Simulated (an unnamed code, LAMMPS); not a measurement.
# Energy and forces of liquid Mg44Si45Fe11 (at. %) at 1400 K (62 atoms), part 2 of 2

Wanted: forces and levels of liquid Mg44Si45Fe11 (at. %) at 1400 K (62 atoms).

unnamed code; Kohn-Sham DFT, PBEsol, PAW (set soft_2), plane waves.

The cell: 27 Mg, 28 Si and 7 Fe. The network of bonds at the start is that of the classical potential that made the cell. Sampling is at Γ alone, for a cell whose shortest periodic width is 12 Å.

So far: The starting structure; How the cell was made; Plane-wave single point.

### 3. Plane-wave single point (continued)

Density of states as counts of states in windows of 1 eV (from the Fermi level), total and the larger projections:

| from (eV) | to (eV) | total up | total down | Si p | Fe d | Si s | Mg s |
| --- | --- | --- | --- | --- | --- | --- | --- |
| -18 | -11 | 0.0 | 0.0 | 0.0 | 0.0 | 0.0 | 0.0 |
| -11 | -10 | 1.0 | 1.1 | 0.2 | 0.0 | 1.3 | 0.2 |
| -10 | -9 | 2.6 | 2.7 | 0.7 | 0.0 | 3.6 | 0.5 |
| -9 | -8 | 6.6 | 6.5 | 1.8 | 0.2 | 8.9 | 1.3 |
| -8 | -7 | 7.7 | 7.7 | 2.2 | 0.3 | 10.7 | 1.7 |
| -7 | -6 | 6.9 | 6.8 | 2.3 | 0.4 | 9.8 | 0.7 |
| -6 | -5 | 3.2 | 3.3 | 1.4 | 0.4 | 4.1 | 0.3 |
| -5 | -4 | 6.7 | 5.4 | 7.1 | 1.1 | 0.8 | 2.6 |
| -4 | -3 | 15.1 | 13.3 | 16.6 | 4.2 | 1.8 | 4.7 |
| -3 | -2 | 23.4 | 15.6 | 19.3 | 12.2 | 1.9 | 4.0 |
| -2 | -1 | 26.3 | 20.4 | 19.8 | 17.9 | 2.0 | 4.3 |
| -1 | 0 | 16.8 | 22.0 | 16.2 | 12.4 | 1.7 | 4.6 |
| 0 | 1 | 17.1 | 23.9 | 17.1 | 10.7 | 1.9 | 5.0 |
| 1 | 2 | 16.9 | 18.8 | 16.2 | 4.5 | 1.6 | 4.7 |
| 2 | 3 | 15.6 | 17.2 | 11.0 | 1.8 | 1.2 | 5.1 |

The stored curve holds about 221 of the 494 electrons; the rest, give or take the few that broadening carries across the Fermi level, lie in deeper levels below its range.

The levels nearest the highest filled one (over half full), pooled over k-points and spins:

| level less the highest filled one (eV) | occupation |
| --- | --- |
| -0.151 | 1 |
| -0.146 | 1 |
| -0.0821 | 0.998 |
| -0.0757 | 0.997 |
| -0.0121 | 0.836 |
| 0 | 0.738 |
| 0.0385 | 0.325 |
| 0.0796 | 0.053 |
| 0.0828 | 0.044 |
| 0.112 | 0.005 |
| 0.123 | 0.002 |
| 0.143 | 0 |

Spin density in the bc plane at fractional x = 0.534, with atoms of Mg and Si and Fe within 0.2 Å of it.

Ten even steps from '0' (0.0 e/Å³) to '9' (2.3 e/Å³), each cell a mean:
```
000000000000000000000000000000000
000000000000000000000000000000000
000000000000000000000000000000000
000000000000000000000000000000000
000000000000000000000000000000000
000000000000000000000000000000000
000000000000000000000000000000000
000000000000000000000000000000000
000000000000000000000000000000000
000000000000000000000000000000000
000000000000000000000000000000000
000000000000001000000000000000000
000000000000001000000000000000000
000000000000000000000000000000000
000000000000000000000000000000000
000000000000110000000000000000000
000000000001792000000000000000000
000000000001692000000000000000000
000000000000110000000000000000000
000000000000000000000000000000000
000000000000000000000000000000000
000000000000000000000000000000000
000000000000000000000000000000000
000000000000000000000000000000000
```
Columns run along b (11.7 Å), rows up along c (11.7 Å). Atoms in or near the plane, at fractional coordinates: Mg at (0.80, 0.41), Mg at (0.84, 0.12), Si at (0.48, 0.67), Si at (0.69, 0.85), Si at (0.57, 0.33), Si at (0.27, 0.48), Fe at (0.39, 0.28).

Valence density in the bc plane at fractional x = 0.534, with atoms of Mg and Si and Fe within 0.2 Å of it. It is the smooth field of the valence electrons, not physical close to the nuclei.

Ten steps, logarithmic in the rise over the least value, from '0' (0 e/Å³) to '9' (19 e/Å³), each cell a mean:
```
000001111101343101122221100000000
000011111111353000011222110000000
000112112111110000011211111000000
000121112211000000011100111000000
000111122211100000011111211000000
000011112111111111101111110000000
001111111111122211110001110000000
111111000011122111110001111100000
121121100001122112110011121100000
121121111111112222110111122100000
112221111111122222111111111100000
111111221122234422111101111100000
000001220022235432111000012210000
000001222122222222221100169841000
000001112211122222222110169841000
000012111113554222111110013310000
000023200126997422111110000000000
000001000126997322221100000000000
000000000012453111111000000000000
000000110000110000010000001331000
000011111000000000111110015884000
000011221100000001122211015984000
000011211100000011211121101321000
000001111100000011221221000000000
```
Columns run along b (11.7 Å), rows up along c (11.7 Å). Atoms in or near the plane, at fractional coordinates: Mg at (0.80, 0.41), Mg at (0.84, 0.12), Si at (0.48, 0.67), Si at (0.69, 0.85), Si at (0.57, 0.33), Si at (0.27, 0.48), Fe at (0.39, 0.28).

The cell holds a total moment of 11.6 μB; no search proves this magnetic order the lowest.

### 4. Distances and neighbours

These statistics describe the geometry on which the runs were made.

Density 1.89 g/cm³, 25.96 Å³ an atom.

g(r), total and by pair (bins of 0.2 Å):

| r (Å) | total | Si-Si | Si-Mg | Si-Fe | Mg-Mg | Mg-Fe | Fe-Fe |
| --- | --- | --- | --- | --- | --- | --- | --- |
| 2.10 | 0.14 | 0.00 | 0.00 | 1.42 | 0.00 | 0.00 | 0.00 |
| 2.30 | 1.09 | 0.58 | 0.45 | 7.76 | 0.00 | 0.00 | 0.00 |
| 2.50 | 1.56 | 0.79 | 1.62 | 5.94 | 0.27 | 0.00 | 8.36 |
| 2.70 | 1.62 | 2.20 | 2.19 | 1.35 | 0.25 | 0.91 | 3.40 |
| 2.90 | 1.59 | 0.58 | 2.92 | 0.00 | 0.64 | 2.07 | 0.00 |
| 3.10 | 1.11 | 1.00 | 1.43 | 0.36 | 0.74 | 1.39 | 2.67 |
| 3.30 | 0.97 | 1.03 | 0.86 | 0.59 | 1.59 | 0.60 | 0.00 |
| 3.50 | 1.12 | 1.06 | 0.97 | 0.52 | 2.03 | 0.27 | 4.33 |
| 3.70 | 1.40 | 1.79 | 0.82 | 1.69 | 1.67 | 1.75 | 3.87 |
| 3.90 | 0.94 | 1.08 | 0.72 | 1.11 | 0.68 | 1.56 | 3.48 |
| 4.10 | 0.84 | 0.68 | 0.87 | 0.58 | 1.17 | 0.61 | 1.57 |
| 4.30 | 0.87 | 0.98 | 0.92 | 1.07 | 0.85 | 0.37 | 0.00 |
| 4.50 | 0.82 | 0.72 | 0.79 | 0.48 | 1.12 | 0.84 | 1.33 |
| 4.70 | 0.79 | 0.67 | 0.57 | 1.19 | 1.19 | 0.77 | 0.00 |
| 4.90 | 1.06 | 0.95 | 1.16 | 0.81 | 0.80 | 1.56 | 1.12 |
| 5.10 | 0.92 | 1.02 | 0.78 | 1.26 | 1.07 | 0.79 | 0.00 |
| 5.30 | 1.04 | 1.34 | 1.02 | 1.17 | 0.81 | 0.97 | 0.00 |
| 5.50 | 1.14 | 0.92 | 1.10 | 1.50 | 1.39 | 1.00 | 0.00 |
| 5.70 | 1.10 | 1.01 | 1.25 | 1.01 | 0.97 | 1.03 | 0.81 |

Bonds by pair of elements; cutoffs follow the first minimum of g(r), held within bounds set by covalent radii, and pairs that aren't listed don't count as bonded (cutoffs were set anew for this text, so counts can differ from the run's own analysis):

| pair A-B | cutoff (Å) | bonds | mean length (Å) | spread (Å) | shortest (Å) | B about A | A about B |
| --- | --- | --- | --- | --- | --- | --- | --- |
| Si-Si | 2.98 | 18 | 2.68 | 0.158 | 2.39 | 1.29 | 1.29 |
| Si-Mg | 3.35 | 89 | 2.86 | 0.245 | 2.36 | 3.18 | 3.30 |
| Si-Fe | 2.88 | 29 | 2.41 | 0.132 | 2.15 | 1.04 | 4.14 |
| Fe-Fe | 2.58 | 2 | 2.50 | 0.046 | 2.46 | 0.571 | 0.571 |

How many atoms have how many bonded neighbours:

| element | mean | 1 | 2 | 3 | 4 | 5 | 6 | 7 |
| --- | --- | --- | --- | --- | --- | --- | --- | --- |
| Fe | 4.71 | 0 | 0 | 0 | 3 | 3 | 1 | 0 |
| Mg | 3.30 | 2 | 4 | 11 | 6 | 2 | 2 | 0 |
| Si | 5.5 | 0 | 0 | 1 | 4 | 9 | 8 | 6 |

Bond angles, per cent of each kind in bins of 5°:

| angle (°) | Mg-Si-Mg | Si-Mg-Si | Mg-Si-Si | Fe-Si-Mg | Si-Fe-Si |
| --- | --- | --- | --- | --- | --- |
| 50–55 | 0.8 | 4.1 | 3.0 | 0.0 | 0.0 |
| 55–60 | 3.2 | 6.5 | 5.9 | 0.0 | 4.3 |
| 60–65 | 0.8 | 5.7 | 15.8 | 3.2 | 2.1 |
| 65–70 | 4.0 | 4.9 | 5.0 | 16.1 | 8.5 |
| 70–75 | 5.6 | 6.5 | 1.0 | 8.1 | 0.0 |
| 75–80 | 5.6 | 5.7 | 5.9 | 8.1 | 0.0 |
| 80–85 | 8.8 | 8.1 | 5.0 | 3.2 | 6.4 |
| 85–90 | 4.0 | 5.7 | 7.9 | 8.1 | 10.6 |
| 90–95 | 4.8 | 6.5 | 6.9 | 9.7 | 8.5 |
| 95–100 | 4.8 | 2.4 | 7.9 | 3.2 | 8.5 |
| 100–105 | 8.0 | 5.7 | 1.0 | 4.8 | 2.1 |
| 105–110 | 5.6 | 1.6 | 0.0 | 3.2 | 10.6 |
| 110–115 | 4.8 | 1.6 | 5.0 | 6.5 | 2.1 |
| 115–120 | 2.4 | 6.5 | 5.0 | 4.8 | 17.0 |
| 120–125 | 4.8 | 5.7 | 6.9 | 0.0 | 6.4 |
| 125–130 | 2.4 | 4.9 | 3.0 | 6.5 | 2.1 |
| 130–135 | 6.4 | 3.2 | 2.0 | 3.2 | 2.1 |
| 135–140 | 5.6 | 1.6 | 2.0 | 3.2 | 4.3 |
| 140–145 | 6.4 | 3.2 | 0.0 | 1.6 | 0.0 |
| 145–150 | 3.2 | 4.1 | 2.0 | 1.6 | 0.0 |
| 150–155 | 2.4 | 0.0 | 3.0 | 1.6 | 0.0 |
| 155–160 | 1.6 | 2.4 | 3.0 | 1.6 | 2.1 |
| 160–165 | 0.8 | 0.8 | 1.0 | 0.0 | 0.0 |
| 165–170 | 0.8 | 1.6 | 2.0 | 0.0 | 2.1 |
| 170–175 | 1.6 | 0.8 | 0.0 | 1.6 | 0.0 |
| 175–180 | 0.8 | 0.0 | 0.0 | 0.0 | 0.0 |

Bond angles (no mean is given where the spread exceeds 20°):

| angle | count | mean (°) | spread (°) |
| --- | --- | --- | --- |
| Mg-Si-Mg | 125 | - | - |
| Si-Mg-Si | 123 | - | - |
| Mg-Si-Si | 101 | - | - |
| Fe-Si-Mg | 62 | - | - |
| Si-Fe-Si | 47 | - | - |

Bond length by coordination (bonds to H left out):

| element | coordination | atoms | mean bond length (Å) |
| --- | --- | --- | --- |
| Fe | 4 | 3 | 2.43 |
| Fe | 5 | 3 | 2.41 |
| Fe | 6 | 1 | 2.43 |
| Mg | 1 | 2 | 2.81 |
| Mg | 2 | 4 | 2.88 |
| Mg | 3 | 11 | 2.88 |
| Mg | 4 | 6 | 2.89 |
| Mg | 5 | 2 | 2.79 |
| Mg | 6 | 2 | 2.83 |
| Si | 3 | 1 | 2.76 |
| Si | 4 | 4 | 2.63 |
| Si | 5 | 9 | 2.72 |
| Si | 6 | 8 | 2.81 |
| Si | 7 | 6 | 2.7 |

By these cutoffs 43 % of Fe atoms have 4 and as many 5, 41 % of Mg atoms have 3 and 32 % of Si atoms have 5 bonded neighbours.

Local excerpt of 8 atoms (numbers count through the whole input) about Si29, which has 7 bonded neighbours where the commonest count for Si is 5; x, y, z are measured from there.

| atom | x | y | z | distance (Å) | bonds | moment (μB) | Fx | Fy | Fz (eV/Å) |
| --- | --- | --- | --- | --- | --- | --- | --- | --- | --- |
| Si29 | 0.00 | 0.00 | 0.00 | 0.00 | 7 | -0.06 | -1.04 | 0.87 | -0.59 |
| Fe60 | -1.14 | -1.82 | 0.88 | 2.32 | 5 | 1.24 | -1.10 | -0.85 | 0.06 |
| Fe56 | -0.94 | 1.19 | -1.83 | 2.37 | 6 | 1.07 | 0.82 | 0.48 | 0.50 |
| Fe61 | 0.88 | -0.43 | -2.17 | 2.38 | 5 | 1.77 | -0.05 | 1.40 | -0.15 |
| Mg9 | 1.52 | -1.97 | 0.16 | 2.50 | 6 | -0.01 | 1.47 | -0.26 | -0.80 |
| Si40 | -2.65 | -0.39 | -0.83 | 2.80 | 7 | -0.03 | 1.43 | 0.13 | -0.45 |
| Mg26 | -2.26 | 1.82 | 0.70 | 2.99 | 4 | 0.00 | 0.40 | -0.30 | 0.67 |
| Mg1 | 2.69 | 1.01 | 0.91 | 3.02 | 4 | -0.01 | -0.32 | 0.55 | 0.09 |

The column of bonds counts only the pairs Si-Si within 2.98 Å, Si-Mg within 3.35 Å, Si-Fe within 2.88 Å, Fe-Fe within 2.58 Å; other neighbours, such as metal atoms beside each other in a compound, aren't counted, and periodic images can show an atom twice.

### 5. What came out

```yaml
free_energy_per_atom: -1615.0795 eV/atom
pressure: -5.359 GPa
r_m_s_force_component: 0.6955 eV/Å
wall_time_of_the_1_dft_run: 66 s
```

5 levels are partly filled, by over 2 % (at Γ alone): no clear gap opens at this level. The cell holds a total moment of 11.6 μB; no search proves this magnetic order the lowest. With the cutoffs above, 43 % of Fe atoms have 4 and as many 5, 41 % of Mg atoms have 3 and 32 % of Si atoms have 5 bonded neighbours.

Caveats: In the spin-polarised runs the search for a state of lower energy was switched off. The force components of 0.70 eV/Å r.m.s. reflect the temperature of the frame as well as the gap between the generating potential and DFT. The run was spin polarised, started with 7 parallel moments, ending at 11.6 μB in the cell; that starting order needn't be the real material's, and it bears on forces, charges and levels. The moments were started parallel, whereas the real liquid is a paramagnet at this temperature. The pressure of -5.4 GPa is that of one thermal frame, in which the classical model's bond lengths enter as well as the volume, without the kinetic term.

Measured cost of this study's runs, whether or not they are used above (Mg27Fe7Si28, 62 atoms), on shared hosts:

| program | run | level | k-mesh | cutoff | hardware | wall time |
| --- | --- | --- | --- | --- | --- | --- |
| unnamed code | SCF and DOS | PBEsol, spin-polarised | 1×1×1 | 420 eV | 8 threads of Arm Neoverse V1 | 66 s |

[Logs are printed without paths, hosts, clocks, repeated set-up lines and the standing remarks that a program may print on its own settings, such as how far it seeks lower states.]

[Hosts, paths, dates, database ids (printed as entryN), source tags and the programs' standing remarks are cut or masked in the printed files.]
